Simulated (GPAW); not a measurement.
**Work function of 2H-VSe2 monolayer at several levels**

Wanted: work functions and dipole of 2H-VSe2 monolayer, with the cost of each level.

Calculated with GPAW 26.7.0; GPAW, PAW setups; layer in a repeated cell with vacuum, relaxation of atoms and in-plane cell, in the first sound run; inputs show where later runs differ.

Report form: the programs' logs are mostly left out.

### 1. Set-up

The cell holds 3 atoms: 2 Se and 1 V. Cell: a = 3.330 Å, b = 3.330 Å, c = 19.492 Å, α = 90.0°, β = 90.0°, γ = 120.0°. Vacuum lies along c.

### 2. Relaxing the atoms

Forces are removed first; all later runs use this geometry.

The input, run.py:

```python
import json
import numpy as np
from ase import Atoms
from ase.filters import FrechetCellFilter
from ase.optimize import BFGS
from gpaw import GPAW, PW

slab = Atoms(
    ['Se', 'V', 'Se'],
    positions=[
        [-0.00000, 1.92258, 8.00000],
        [0.00000, 0.00000, 9.74588],
        [-0.00000, 1.92258, 11.49177]],
    cell=[[3.33, 0.0, 0.0], [-1.665, 2.88386, 0.0], [0.0, 0.0, 19.4918]],
    pbc=[True, True, True],
    magmoms=[0.0, 1.0, 0.0])

slab.calc = GPAW(mode=PW(600), xc='PBE', kpts={'size': (12, 12, 1), 'gamma': True},
                 occupations={'name': 'fermi-dirac', 'width': 0.05}, nbands='160%',
                 convergence={'density': 1e-05}, maxiter=200,
                 symmetry={'tolerance': 1e-3}, txt='slab.txt')
result = {}
# The in-plane cell is free; stress needs a cell that repeats along all three vectors
path = []
opt = BFGS(FrechetCellFilter(slab, mask=[1, 1, 0, 0, 0, 1]), maxstep=0.2)
opt.attach(lambda: path.append((slab.get_potential_energy(), slab.positions.tolist(), slab.get_forces().tolist())))
result['relaxed'] = bool(opt.run(fmax=0.02, steps=45))
result['path'] = path
result['cell'] = slab.cell.tolist()
print('in-plane lattice', slab.cell.cellpar().round(4)[[0, 1, 5]])
energy = slab.get_potential_energy()
fermi = slab.calc.get_fermi_level()
v = slab.calc.get_electrostatic_potential().mean((0, 1)) - fermi
n = slab.calc.get_pseudo_density().mean((0, 1))
L = slab.cell[2, 2]
z = np.arange(len(v)) * L / len(v)
low, high = slab.positions[:, 2].min(), slab.positions[:, 2].max()
below, above = np.interp([low - 5.8, high + 5.8], z, v)
slopes = [np.interp(x, z, np.gradient(v, z)) for x in (low - 5.8, high + 5.8)]
eps = np.array([[slab.calc.get_eigenvalues(k, s) for k in range(len(slab.calc.get_ibz_k_points()))]
                for s in range(slab.calc.get_number_of_spins())]) - fermi
top, bottom = eps[eps < 0].max(), eps[eps > 0].min()
dipole = slab.get_dipole_moment()[2]
print(f'energy {energy:.4f} eV, Fermi level {fermi:.4f} eV, dipole {dipole:.5f} e A')
print(f'potential 5.8 A off the faces, from the Fermi level: lower {below:.4f} eV, upper {above:.4f} eV')
print(f'slope of the potential there: lower {slopes[0]:.5f}, upper {slopes[1]:.5f} eV/A')
print(f'nearest levels on the mesh: {top:.4f} and {bottom:.4f} eV')
print('magnetic moment', round(slab.get_magnetic_moment(), 3))
result.update(energy=energy, fermi=fermi, dipole=dipole, below=below, above=above, slopes=slopes, edges=[top, bottom],
              z=z.tolist(), v=v.tolist(), n=n.tolist(), positions=slab.positions.tolist(),
              forces=slab.get_forces(apply_constraint=False).tolist(), moments=slab.get_magnetic_moments().tolist())
json.dump(result, open('result.json', 'w'))
```

Run with:

```
> OMP_NUM_THREADS=1 OPENBLAS_NUM_THREADS=1 python run.py
```

It took 9.1 min on 1 thread of Arm Neoverse V2, shared host; peak memory 0.47 GiB.

Numbers from this step:

| Item | Value |
| --- | --- |
| dipole along the normal | -1.62e-4 e·Å |
| levels nearest the Fermi level on the mesh | -0.1107, 0.1418 eV from the Fermi level |
| site moments | -0.05027, 0.9569, -0.05027 μB |
| sum of the site moments | 0.8564 μB |

The electrostatic potential energy of an electron (without an applied field's), less the Fermi level, planar mean by z:

z (Å), electrostatic potential energy of an electron (without an applied field's), less the Fermi level, planar mean (eV) and a bar from the least value:
```
        0        5.5 ##############################
        1        5.5 ##############################
        2        5.4 ##############################
        3        5.4 ##############################
        4        5.4 ##############################
        5        5.4 ##############################
        6        5.4 ##############################
        7        3.7 ############################
        8      -17.5 
        9       -4.1 #################
       10      -10.6 #########
       11      -11.7 #######
       12       -1.9 ####################
       13        5.1 ##############################
       14        5.4 ##############################
       15        5.5 ##############################
       16        5.5 ##############################
       17        5.5 ##############################
       18        5.5 ##############################
       19        5.5 ##############################
```

Pseudo valence density, planar mean against z:

```csv
z (Å),"pseudo valence density, planar mean (e/Å³)"
0.00,0
0.52,0
1.04,0
1.57,0
2.09,0
2.61,0
3.13,2.1e-6
3.65,3.5e-6
4.18,2.2e-5
4.70,9.1e-5
5.22,4.3e-4
5.74,0.00198
6.27,0.0095
6.79,0.0459
7.31,0.192
7.83,0.362
8.35,0.344
8.88,0.390
9.40,0.847
9.92,1.31
10.44,0.392
10.96,0.439
11.49,0.255
12.01,0.280
12.53,0.0762
13.05,0.0161
13.57,0.00333
14.10,7.1e-4
14.62,1.5e-4
15.14,3.3e-5
15.66,8.6e-6
16.19,0
16.71,0
17.23,0
17.75,0
18.27,0
18.80,0
19.32,0
```

Site moment by atom:

```csv
atom,site moment (μB)
Se1,-0.050
V2,0.957
Se3,-0.050
```

The relaxation lowered the energy of the cell by 0.243 eV (energies extrapolated to zero smearing; the optimiser's log prints free energies). The largest force left on a free atom is 0.0017 eV/Å.

### 3. The slab's potential

The work function is the vacuum plateau of the electrostatic potential less the Fermi level; a dipole layer lets the two faces have plateaus of their own.

This step: GPAW, PAW setups; slab in vacuum (GPAW 26.7.0).

The cell differs from the one that the last finished run ended in (c 19.492 → 19.203 Å).

Edit run.py of step 2 so:

```diff
@@ -3,4 +3,2 @@
 from ase import Atoms
-from ase.filters import FrechetCellFilter
-from ase.optimize import BFGS
 from gpaw import GPAW, PW
@@ -10,22 +8,15 @@
     positions=[
-        [-0.00000, 1.92258, 8.00000],
-        [0.00000, 0.00000, 9.74588],
-        [-0.00000, 1.92258, 11.49177]],
-    cell=[[3.33, 0.0, 0.0], [-1.665, 2.88386, 0.0], [0.0, 0.0, 19.4918]],
-    pbc=[True, True, True],
+        [-0.00000, 1.93042, 8.00000],
+        [-0.00000, 0.00000, 9.60145],
+        [-0.00000, 1.93042, 11.20290]],
+    cell=[[3.34357, 0.0, 0.0], [-1.67179, 2.89561, 0.0], [0.0, 0.0, 19.2029]],
+    pbc=[True, True, False],
     magmoms=[0.0, 1.0, 0.0])
 
-slab.calc = GPAW(mode=PW(600), xc='PBE', kpts={'size': (12, 12, 1), 'gamma': True},
+slab.calc = GPAW(mode=PW(400), xc='PBE', kpts={'size': (12, 12, 1), 'gamma': True},
                  occupations={'name': 'fermi-dirac', 'width': 0.05}, nbands='160%',
                  convergence={'density': 1e-05}, maxiter=200,
+                 poissonsolver={'dipolelayer': 'xy'},
                  symmetry={'tolerance': 1e-3}, txt='slab.txt')
 result = {}
-# The in-plane cell is free; stress needs a cell that repeats along all three vectors
-path = []
-opt = BFGS(FrechetCellFilter(slab, mask=[1, 1, 0, 0, 0, 1]), maxstep=0.2)
-opt.attach(lambda: path.append((slab.get_potential_energy(), slab.positions.tolist(), slab.get_forces().tolist())))
-result['relaxed'] = bool(opt.run(fmax=0.02, steps=45))
-result['path'] = path
-result['cell'] = slab.cell.tolist()
-print('in-plane lattice', slab.cell.cellpar().round(4)[[0, 1, 5]])
 energy = slab.get_potential_energy()
```

It took 45 s on 1 thread; peak memory 0.26 GiB.

Numbers from this step:

```
dipole along the normal                    : 1.46e-4 e·Å
levels nearest the Fermi level on the mesh : -0.1095, 0.1411 eV from the Fermi level
upper work function                        : 5.451 eV
lower work function                        : 5.451 eV
site moments                               : -0.05016, 0.9556, -0.05016 μB
sum of the site moments                    : 0.8553 μB
```

The electrostatic potential energy of an electron (without an applied field's), less the Fermi level, planar mean by z:

z (Å), electrostatic potential energy of an electron (without an applied field's), less the Fermi level, planar mean (eV) and a bar from the least value:
```
        0        5.5 ##############################
        1        5.5 ##############################
        2        5.5 ##############################
        3        5.5 ##############################
        4        5.5 ##############################
        5        5.4 ##############################
        6        5.3 ##############################
        7        2.7 ###########################
        8      -19.6 
        9       -5.1 #################
       10       -8.1 ##############
       11      -16.2 ####
       12        0.5 ########################
       13        5.2 ##############################
       14        5.4 ##############################
       15        5.5 ##############################
       16        5.5 ##############################
       17        5.5 ##############################
       18        5.5 ##############################
       19        5.5 ##############################
```

Pseudo valence density, planar mean against z:

```csv
z (Å),"pseudo valence density, planar mean (e/Å³)"
0.00,0
0.64,0
1.28,0
1.92,0
2.56,0
3.20,0
3.84,1.3e-5
4.48,7.2e-5
5.33,9.0e-4
5.97,0.00611
6.61,0.0422
7.25,0.236
7.89,0.234
8.53,0.433
9.17,0.667
9.81,1.21
10.45,0.388
11.10,0.257
11.74,0.342
12.38,0.0785
13.02,0.0116
13.66,0.00170
14.51,1.4e-4
15.15,2.0e-5
15.79,4.8e-6
16.43,0
17.07,0
17.71,0
18.35,0
18.99,0
```

The potential is flat to 2.0e-5 eV/Å where it is read, so the vacuum is wide enough.

### 4. Self-consistent run: xc = "revPBE"

The same geometry under revPBE, to see how far the functional moves the levels against the vacuum.

Edit run.py of step 3 so:

```diff
@@ -15,3 +15,3 @@
 
-slab.calc = GPAW(mode=PW(400), xc='PBE', kpts={'size': (12, 12, 1), 'gamma': True},
+slab.calc = GPAW(mode=PW(400), xc='revPBE', kpts={'size': (12, 12, 1), 'gamma': True},
                  occupations={'name': 'fermi-dirac', 'width': 0.05}, nbands='160%',
```

Wall time 44 s (1 thread); peak memory 0.26 GiB.

This step gave:

| Property | Result |
| --- | --- |
| dipole along the normal | 1.45e-4 e·Å |
| levels nearest the Fermi level on the mesh | -0.1382, 0.1706 eV from the Fermi level |
| upper work function | 5.338 eV |
| lower work function | 5.338 eV |
| site moments | -0.05609, 0.9768, -0.05609 μB |
| sum of the site moments | 0.8646 μB |

Electrostatic potential energy of an electron (without an applied field's), less the Fermi level, planar mean against z:

```csv
z (Å),"electrostatic potential energy of an electron (without an applied field's), less the Fermi level, planar mean (eV)"
0.0,5.34
0.5,5.34
1.0,5.34
1.5,5.34
2.0,5.34
2.5,5.34
3.0,5.34
3.5,5.34
4.0,5.34
4.5,5.34
5.0,5.33
5.5,5.31
6.0,5.20
6.5,4.75
7.0,2.65
7.5,-5.78
8.0,-19.7
8.5,-7.70
9.0,-5.22
9.5,-12.7
10.0,-8.20
10.5,-4.66
11.0,-16.3
11.5,-12.5
12.0,0.456
12.5,4.24
13.0,5.09
13.5,5.28
14.0,5.32
14.5,5.33
15.0,5.34
15.5,5.34
16.0,5.34
16.5,5.34
17.0,5.34
17.5,5.34
18.0,5.34
18.5,5.34
19.0,5.34
```

The pseudo valence density, planar mean oscillates, so the rows of the table below give means over windows of 1 Å about each position, cut where the curve ends. Its maxima inside the range that stand out by 2 % of the span (Å: e/Å³): 7.7: 0.364, 8.5: 0.433, 9.6: 1.55, 10.7: 0.433, 11.5: 0.364. Its minima: 7.9: 0.234, 8.7: 0.388, 10.5: 0.388, 11.3: 0.234.

Table of pseudo valence density, planar mean by z; means over each step:

```csv
z (Å),"pseudo valence density, planar mean (e/Å³)"
4,2.8e-5
5,5.0e-4
6,0.0101
7,0.153
8,0.328
9,0.658
10,0.855
11,0.342
12,0.215
13,0.0187
14,9.1e-4
15,4.9e-5
```

Force by atom:

```csv
atom,x (eV/Å),y (eV/Å),z (eV/Å),size
Se1,0.000,0.000,-0.170,0.170
V2,0.000,0.000,0.000,0.000
Se3,0.000,0.000,0.170,0.170
```

The upper face's work function is 5.338 eV, against 5.451 eV in the first plane-wave PBE run at this geometry.

### 5. Self-consistent run: xc = "vdW-DF2"

The same geometry under vdW-DF2, to see how far the functional moves the levels against the vacuum (the van der Waals functionals take revPBE setups).

Edit run.py of step 4 so:

```diff
@@ -15,3 +15,3 @@
 
-slab.calc = GPAW(mode=PW(400), xc='revPBE', kpts={'size': (12, 12, 1), 'gamma': True},
+slab.calc = GPAW(mode=PW(400), xc='vdW-DF2', kpts={'size': (12, 12, 1), 'gamma': True},
                  occupations={'name': 'fermi-dirac', 'width': 0.05}, nbands='160%',
```

Wall time 51 s (1 thread); peak memory 0.38 GiB.

Numbers from this step:

- dipole along the normal: 1.46e-4 e·Å
- levels nearest the Fermi level on the mesh: -0.1653, 0.1926 eV from the Fermi level
- upper work function: 5.740 eV
- lower work function: 5.740 eV
- site moments: -0.04288, 0.9477, -0.04288 μB
- sum of the site moments: 0.8620 μB

The upper face's work function is 5.740 eV, against 5.451 eV in the first plane-wave PBE run at this geometry.

### 6. OptPBE vdW: xc = "optPBE-vdW"

The same geometry under optPBE-vdW, to see how far the functional moves the levels against the vacuum (the van der Waals functionals take revPBE setups).

Edit run.py of step 5 so:

```diff
@@ -15,3 +15,3 @@
 
-slab.calc = GPAW(mode=PW(400), xc='vdW-DF2', kpts={'size': (12, 12, 1), 'gamma': True},
+slab.calc = GPAW(mode=PW(400), xc='optPBE-vdW', kpts={'size': (12, 12, 1), 'gamma': True},
                  occupations={'name': 'fermi-dirac', 'width': 0.05}, nbands='160%',
```

Run time: 51 s. Hardware: 1 thread; peak memory 0.39 GiB.

This step gave:

| Item | Value |
| --- | --- |
| levels nearest the Fermi level on the mesh | -0.1315, 0.1502 eV from the Fermi level |
| upper work function | 5.647 eV |
| lower work function | 5.647 eV |
| site moments | -0.05021, 0.9620, -0.05021 μB |
| sum of the site moments | 0.8616 μB |

Electrostatic potential energy of an electron (without an applied field's), less the Fermi level, planar mean against z:

```csv
z (Å),"electrostatic potential energy of an electron (without an applied field's), less the Fermi level, planar mean (eV)"
0,5.65
1,5.65
2,5.65
3,5.65
4,5.65
5,5.64
6,5.48
7,2.82
8,-19.6
9,-5.14
10,-8.10
11,-16.2
12,0.600
13,5.36
14,5.63
15,5.65
16,5.65
17,5.65
18,5.65
19,5.65
```

The upper face's work function is 5.647 eV, against 5.451 eV in the first plane-wave PBE run at this geometry.

### 7. Self-consistent run: xc = "RPBE"

The same geometry under RPBE, to see how far the functional moves the levels against the vacuum.

Edit run.py of step 6 so:

```diff
@@ -15,3 +15,3 @@
 
-slab.calc = GPAW(mode=PW(400), xc='optPBE-vdW', kpts={'size': (12, 12, 1), 'gamma': True},
+slab.calc = GPAW(mode=PW(400), xc='RPBE', kpts={'size': (12, 12, 1), 'gamma': True},
                  occupations={'name': 'fermi-dirac', 'width': 0.05}, nbands='160%',
```

It took 45 s on 1 thread; peak memory 0.26 GiB.

Numbers from this step:

```
dipole along the normal                    : 1.45e-4 e·Å
levels nearest the Fermi level on the mesh : -0.1473, 0.1809 eV from the Fermi level
upper work function                        : 5.333 eV
lower work function                        : 5.333 eV
site moments                               : -0.05808, 0.9832, -0.05808 μB
sum of the site moments                    : 0.8671 μB
```

The upper face's work function is 5.333 eV, against 5.451 eV in the first plane-wave PBE run at this geometry.

### 8. Self-consistent run: xc = "LDA"

The same geometry under LDA, to see how far the functional moves the levels against the vacuum.

Edit run.py of step 7 so:

```diff
@@ -15,3 +15,3 @@
 
-slab.calc = GPAW(mode=PW(400), xc='RPBE', kpts={'size': (12, 12, 1), 'gamma': True},
+slab.calc = GPAW(mode=PW(400), xc='LDA', kpts={'size': (12, 12, 1), 'gamma': True},
                  occupations={'name': 'fermi-dirac', 'width': 0.05}, nbands='160%',
```

It took 45 s on 1 thread; peak memory 0.25 GiB.

This step gave:

- dipole along the normal: 1.49e-4 e·Å
- levels nearest the Fermi level on the mesh: -0.003418, 0.008236 eV from the Fermi level
- upper work function: 5.752 eV
- lower work function: 5.752 eV
- site moments: -0.03129, 0.8159, -0.03129 μB
- sum of the site moments: 0.7533 μB

Table of electrostatic potential energy of an electron (without an applied field's), less the Fermi level, planar mean by z:

```csv
z (Å),"electrostatic potential energy of an electron (without an applied field's), less the Fermi level, planar mean (eV)"
0.0,5.75
0.5,5.75
1.0,5.75
1.5,5.75
2.0,5.75
2.5,5.75
3.0,5.75
3.5,5.75
4.0,5.75
4.5,5.75
5.0,5.75
5.5,5.72
6.0,5.62
6.5,5.15
7.0,3.04
7.5,-5.36
8.0,-19.3
8.5,-7.23
9.0,-4.72
9.5,-12.2
10.0,-7.69
10.5,-4.18
11.0,-15.9
11.5,-12.1
12.0,0.850
12.5,4.64
13.0,5.51
13.5,5.70
14.0,5.74
14.5,5.75
15.0,5.75
15.5,5.75
16.0,5.75
16.5,5.75
17.0,5.75
17.5,5.75
18.0,5.75
18.5,5.75
19.0,5.75
```

The upper face's work function is 5.752 eV, against 5.451 eV in the first plane-wave PBE run at this geometry.

### 9. Real-space grid: mode = "fd"

A real-space grid is a second complete basis, so it checks the plane-wave result.

Edit run.py of step 8 so:

```diff
@@ -3,3 +3,3 @@
 from ase import Atoms
-from gpaw import GPAW, PW
+from gpaw import GPAW
 
@@ -15,3 +15,3 @@
 
-slab.calc = GPAW(mode=PW(400), xc='LDA', kpts={'size': (12, 12, 1), 'gamma': True},
+slab.calc = GPAW(mode='fd', h=0.18, xc='PBE', kpts={'size': (12, 12, 1), 'gamma': True},
                  occupations={'name': 'fermi-dirac', 'width': 0.05}, nbands='160%',
```

Run time: 2.8 min. Hardware: 1 thread; peak memory 0.63 GiB.

This step gave:

```yaml
dipole_along_the_normal: 4.40e-6 e·Å
levels_nearest_the_fermi_level_on_the_mesh: -0.1109, 0.1417 eV from the Fermi level
upper_work_function: 5.452 eV
lower_work_function: 5.452 eV
site_moments: -0.05038, 0.9575, -0.05038 μB
sum_of_the_site_moments: 0.8568 μB
```

Electrostatic potential energy of an electron (without an applied field's), less the Fermi level, planar mean against z:

```csv
z (Å),"electrostatic potential energy of an electron (without an applied field's), less the Fermi level, planar mean (eV)"
0,5.45
1,5.45
2,5.45
3,5.45
4,5.45
5,5.44
6,5.32
7,2.76
8,-19.6
9,-5.09
10,-8.10
11,-16.2
12,0.594
13,5.20
14,5.44
15,5.45
16,5.45
17,5.45
18,5.45
19,5.45
```

The upper face's work function is 5.452 eV, against 5.451 eV in the first plane-wave PBE run at this geometry.

### 10. Atomic orbitals: mode = "lcao"

Atom-centred orbitals end a few angstrom from the surface, which tests how much the density's tail matters.

Edit run.py of step 9 so:

```diff
@@ -15,4 +15,4 @@
 
-slab.calc = GPAW(mode='fd', h=0.18, xc='PBE', kpts={'size': (12, 12, 1), 'gamma': True},
-                 occupations={'name': 'fermi-dirac', 'width': 0.05}, nbands='160%',
+slab.calc = GPAW(mode='lcao', basis='dzp', h=0.18, xc='PBE', kpts={'size': (12, 12, 1), 'gamma': True},
+                 occupations={'name': 'fermi-dirac', 'width': 0.05}, nbands='120%',
                  convergence={'density': 1e-05}, maxiter=200,
```

Wall time 2.1 min (1 thread); peak memory 0.29 GiB.

Numbers from this step:

* dipole along the normal: 4.41e-6 e·Å
* levels nearest the Fermi level on the mesh: -0.09912, 0.1357 eV from the Fermi level
* upper work function: 5.410 eV
* lower work function: 5.410 eV
* site moments: -0.05198, 0.9625, -0.05198 μB
* sum of the site moments: 0.8586 μB

The upper face's work function is 5.410 eV, against 5.451 eV in the first plane-wave PBE run at this geometry.

### 11. All levels side by side

Times are for 1 thread of Arm Neoverse V2, shared host. The runs compared:

```csv
no.,run,upper work function (eV),time,memory (GiB)
1,pw,5.451,45 s,0.26
2,revPBE,5.338,44 s,0.26
3,vdW DF2,5.740,51 s,0.38
4,optPBE vdW,5.647,51 s,0.39
5,RPBE,5.333,45 s,0.26
6,LDA,5.752,45 s,0.25
7,fd,5.452,2.8 min,0.63
8,lcao,5.410,2.1 min,0.29
```

### 12. Side by side

Results and costs are gathered.

This step: comparison of work functions, dipole and cost (GPAW 26.7.0).

Ladder, by row:

```csv
step,code,"work function, upper (eV)","work function, lower (eV)",dipole (e Å),wall time (s),peak memory (GiB),threads
pw,GPAW,5.451,5.451,1.46e-4,45.17,0.26,1
revPBE,GPAW,5.338,5.338,1.45e-4,44.16,0.26,1
vdW-DF2,GPAW,5.74,5.74,1.46e-4,50.95,0.38,1
optPBE-vdW,GPAW,5.647,5.647,1.46e-4,51.26,0.39,1
RPBE,GPAW,5.333,5.333,1.45e-4,44.69,0.26,1
LDA,GPAW,5.752,5.752,1.49e-4,44.69,0.25,1
fd,GPAW,5.452,5.452,4.40e-6,168.8,0.63,1
lcao,GPAW,5.41,5.41,4.41e-6,125.4,0.29,1
```

### 13. Outcome

| Quantity | Value |
| --- | --- |
| work function, both faces | 5.45 eV |
| dipole along the normal | 1.5e-4 e Å, near the numerical noise |

In words: With plane waves and PBE the work function is 5.45 eV on the upper face and 5.45 eV on the lower. Over the sound runs of the table the upper face's work function spans 5.333 (RPBE) to 5.752 eV (LDA). One magnetic start was tried; another order may lie lower. The layer's cell and atoms come from the relaxation; spin-orbit coupling and temperature are left out.

[Logs are printed without paths, hosts, clocks, repeated set-up lines and the standing remarks that a program may print on its own settings, such as how far it seeks lower states.]

[Hosts, paths, dates, database ids (printed as entryN), source tags and the programs' standing remarks are cut or masked in the printed files.]
